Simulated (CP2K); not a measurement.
# Inner-shell spectrum of 1,4-dioxane, part 2 of 2

Aim: the absorption lines of gas-phase 1,4-dioxane (O K edge), atom by atom, and how they depend on functional, basis and the core-level correction.

CP2K 2026.2; core excitations of 1,4-dioxane by linear-response TDDFT with core-valence separation.

So far. Step 4 (GW2X correction, O K edge): Against PBEh(45%) in aug-cc-pVDZ, the leading line moves by +4.79 eV, to 536.06 eV. Step 5 (Another functional, O K edge): For O3 the rule picks another line of the list in the two runs, so no shift is given.

## Step 6: Another basis, O K edge

Level of this step: core excitations by linear-response TDDFT with core-valence separation, all-electron GAPW, PBEh(45%) (CP2K).

Changed: basis from aug-cc-pVDZ to pc-2.

Contents of run.inp:

```
&GLOBAL
  PROJECT mol
  RUN_TYPE ENERGY
  PRINT_LEVEL LOW
  PREFERRED_DIAG_LIBRARY SCALAPACK
&END GLOBAL
&FORCE_EVAL
  &DFT
    BASIS_SET_FILE_NAME EMSL_BASIS_SETS
    POTENTIAL_FILE_NAME POTENTIAL
    AUTO_BASIS RI_XAS MEDIUM
    CHARGE 0
    &MGRID
      CUTOFF 300
      REL_CUTOFF 50
      NGRIDS 5
    &END MGRID
    &QS
      METHOD GAPW
    &END QS
    &POISSON
      PERIODIC NONE
      PSOLVER WAVELET
    &END POISSON
    &SCF
      SCF_GUESS ATOMIC
      EPS_SCF 1.0E-07
      MAX_SCF 60
    &END SCF
    &XC
      &XC_FUNCTIONAL
        &HYB_GGA_XC_PBEH
          _BETA 0.45
        &END HYB_GGA_XC_PBEH
      &END XC_FUNCTIONAL
      &HF
        FRACTION 0.45
        &MEMORY
          MAX_MEMORY 6000
        &END MEMORY
      &END HF
    &END XC
    &XAS_TDP
      &DONOR_STATES
        DEFINE_EXCITED BY_INDEX
        ATOM_LIST 3
        STATE_TYPES 1s
        N_SEARCH 6
        LOCALIZE
      &END DONOR_STATES
      TAMM_DANCOFF T
      N_EXCITED 30
      GRID O 150 200
      &KERNEL
        RI_REGION 3
        &XC_FUNCTIONAL
          &HYB_GGA_XC_PBEH
            _BETA 0.45
          &END HYB_GGA_XC_PBEH
        &END XC_FUNCTIONAL
        &EXACT_EXCHANGE
          FRACTION 0.45
        &END EXACT_EXCHANGE
      &END KERNEL
    &END XAS_TDP
    &LOCALIZE
    &END LOCALIZE
  &END DFT
  &SUBSYS
    &CELL
      ABC 13 13 13
      PERIODIC NONE
    &END CELL
    &TOPOLOGY
      &CENTER_COORDINATES
      &END CENTER_COORDINATES
    &END TOPOLOGY
    &COORD
      C     1.265645    0.535094   -0.012939
      C     0.939485   -0.854485    0.512533
      O    -0.176166   -1.457703   -0.181520
      C    -1.099796   -0.467439   -0.681135
      C    -1.107213    0.787632    0.176952
      O     0.172084    1.459474    0.172685
      H     2.126998    0.951331    0.529598
      H     1.530876    0.482830   -1.084400
      H     1.799031   -1.525067    0.369978
      H     0.722225   -0.803567    1.594603
      H    -0.844957   -0.210056   -1.725274
      H    -2.095227   -0.934786   -0.679863
      H    -1.843520    1.509192   -0.204561
      H    -1.389464    0.527550    1.213343
    &END COORD
    &KIND C
      BASIS_SET pc-2
      POTENTIAL ALL
    &END KIND
    &KIND O
      BASIS_SET pc-2
      POTENTIAL ALL
    &END KIND
    &KIND H
      BASIS_SET pc-2
      POTENTIAL ALL
    &END KIND
  &END SUBSYS
&END FORCE_EVAL
```

On the command line:

```console
$ OMP_NUM_THREADS=4 cp2k.psmp -i run.inp -o run.out
```

Numbers of over 12 decimals in the logs are rounded to 6 here.

The log of the run:

```text
 [... SCF ...]
 Total energy:                                              -307.444370
 [...]
  # Start of calculations for donor state of type 1s for atom   3 of kind O
    The following localized MO(s) have been associated with the donor state(s)
    based on the overlap with the components of a minimal STO basis:
                                             Spin   MO index     overlap(sum)
                                                1          1          0.99912
    The next best overlap for spin 1 is 0.00000 for MO with index    1
    Mulliken population analysis retricted to the associated MO(s) yields:
                                                  Spin  MO index     charge
                                                     1         1      1.000
    Calculations done:
    First singlet XAS excitation energy (eV):                530.761008
  !===========================================================================!
  !     End of TDDFPT driven X-rays absorption spectroscopy calculations      !
  !===========================================================================!
 ENERGY| Total FORCE_EVAL ( QS ) energy [hartree]           -307.444370
```

Run time: 83 s. Hardware: 4 threads of Arm Neoverse V1, shared host; peak memory 4.5 GiB.

Against PBEh(45%) in aug-cc-pVDZ, the leading line moves by -0.51 eV, to 530.76 eV; the strength of O3's goes from 0.0179 to 0.0211. The next line of O3 over the strength cut lies 1.11 eV higher, against 0.85.

| atom | energy (eV) | states | strength, one atom |
| --- | --- | --- | --- |
| O3 (bonded to 2 C), 2 alike | 530.76 | 1 | 0.0211 |
|  | 531.87 | 1 | 0.0501 |
|  | 532.32 | 1 | 0.0016 |
|  | 532.54 | 1 | 0.0043 |

## Step 7: Scalar relativity, O K edge

Changed: relativity from none to ZORA.

Contents of run.inp:

```
&GLOBAL
  PROJECT mol
  RUN_TYPE ENERGY
  PRINT_LEVEL LOW
  PREFERRED_DIAG_LIBRARY SCALAPACK
&END GLOBAL
&FORCE_EVAL
  &DFT
    BASIS_SET_FILE_NAME EMSL_BASIS_SETS
    POTENTIAL_FILE_NAME POTENTIAL
    AUTO_BASIS RI_XAS MEDIUM
    CHARGE 0
    &MGRID
      CUTOFF 300
      REL_CUTOFF 50
      NGRIDS 5
    &END MGRID
    &QS
      METHOD GAPW
    &END QS
    &POISSON
      PERIODIC NONE
      PSOLVER WAVELET
    &END POISSON
    &SCF
      SCF_GUESS ATOMIC
      EPS_SCF 1.0E-07
      MAX_SCF 60
    &END SCF
    &RELATIVISTIC
      METHOD ZORA
      ZORA_TYPE MP
      TRANSFORMATION ATOM
    &END RELATIVISTIC
    &XC
      &XC_FUNCTIONAL
        &HYB_GGA_XC_PBEH
          _BETA 0.45
        &END HYB_GGA_XC_PBEH
      &END XC_FUNCTIONAL
      &HF
        FRACTION 0.45
        &MEMORY
          MAX_MEMORY 6000
        &END MEMORY
      &END HF
    &END XC
    &XAS_TDP
      &DONOR_STATES
        DEFINE_EXCITED BY_INDEX
        ATOM_LIST 3
        STATE_TYPES 1s
        N_SEARCH 6
        LOCALIZE
      &END DONOR_STATES
      TAMM_DANCOFF T
      N_EXCITED 30
      GRID O 150 200
      &KERNEL
        RI_REGION 3
        &XC_FUNCTIONAL
          &HYB_GGA_XC_PBEH
            _BETA 0.45
          &END HYB_GGA_XC_PBEH
        &END XC_FUNCTIONAL
        &EXACT_EXCHANGE
          FRACTION 0.45
        &END EXACT_EXCHANGE
      &END KERNEL
    &END XAS_TDP
    &LOCALIZE
    &END LOCALIZE
  &END DFT
  &SUBSYS
    &CELL
      ABC 13 13 13
      PERIODIC NONE
    &END CELL
    &TOPOLOGY
      &CENTER_COORDINATES
      &END CENTER_COORDINATES
    &END TOPOLOGY
    &COORD
      C     1.265645    0.535094   -0.012939
      C     0.939485   -0.854485    0.512533
      O    -0.176166   -1.457703   -0.181520
      C    -1.099796   -0.467439   -0.681135
      C    -1.107213    0.787632    0.176952
      O     0.172084    1.459474    0.172685
      H     2.126998    0.951331    0.529598
      H     1.530876    0.482830   -1.084400
      H     1.799031   -1.525067    0.369978
      H     0.722225   -0.803567    1.594603
      H    -0.844957   -0.210056   -1.725274
      H    -2.095227   -0.934786   -0.679863
      H    -1.843520    1.509192   -0.204561
      H    -1.389464    0.527550    1.213343
    &END COORD
    &KIND C
      BASIS_SET aug-cc-pVDZ
      POTENTIAL ALL
    &END KIND
    &KIND O
      BASIS_SET aug-cc-pVDZ
      POTENTIAL ALL
    &END KIND
    &KIND H
      BASIS_SET aug-cc-pVDZ
      POTENTIAL ALL
    &END KIND
  &END SUBSYS
&END FORCE_EVAL
```

The log of the run:

```text
 [... SCF ...]
 Total energy:                                              -307.592517
 [...]
  # Start of calculations for donor state of type 1s for atom   3 of kind O
    The following localized MO(s) have been associated with the donor state(s)
    based on the overlap with the components of a minimal STO basis:
                                             Spin   MO index     overlap(sum)
                                                1          1          0.99479
    The next best overlap for spin 1 is 0.00000 for MO with index    1
    Mulliken population analysis retricted to the associated MO(s) yields:
                                                  Spin  MO index     charge
                                                     1         1      0.995
    Calculations done:
    First singlet XAS excitation energy (eV):                532.218673
  !===========================================================================!
  !     End of TDDFPT driven X-rays absorption spectroscopy calculations      !
  !===========================================================================!
 ENERGY| Total FORCE_EVAL ( QS ) energy [hartree]           -307.592517
```

Elapsed: 52 s, on 4 threads; peak memory 2.5 GiB; 2.6 min of CPU time.

Against PBEh(45%) in aug-cc-pVDZ, the leading line moves by +0.95 eV, to 532.22 eV.

## Step 8: The O K edge level by level

```csv
level,exact exchange (%),O3 (eV)
PBE0,25,524.37*
PBEh(45%),45,531.27
PBEh(45%) + GW2X,45,536.06
```

Leading lines; a star marks one with a weaker line over the strength cut below it.

## Step 9: What came out

```yaml
o_1s_ionisation_energy_pbeh_45_gw2x: O3 538.00 eV
o_k_edge_leading_lines_pbeh_45_gw2x: O3 536.06 eV
```

In words: ZORA raises the O K line by 0.95 eV in this basis. Lines are vertical, at one geometry, with no vibrational structure. GW2X ionisation energies and lines can be off by 1 to 2 eV either way, and a good line position may hide errors that cancel. These values hold no scalar relativity, about 0.4 eV for O 1s. Rydberg lines, and the discretised continuum above threshold, depend on the basis and the box.

[Banner, clock and machine lines of the logs are left out without a mark of their own.]

[Logs are printed without paths, hosts, clocks, repeated set-up lines and the standing remarks that a program may print on its own settings, such as how far it seeks lower states.]

[Hosts, paths, dates, database ids (printed as entryN), source tags and the programs' standing remarks are cut or masked in the printed files.]
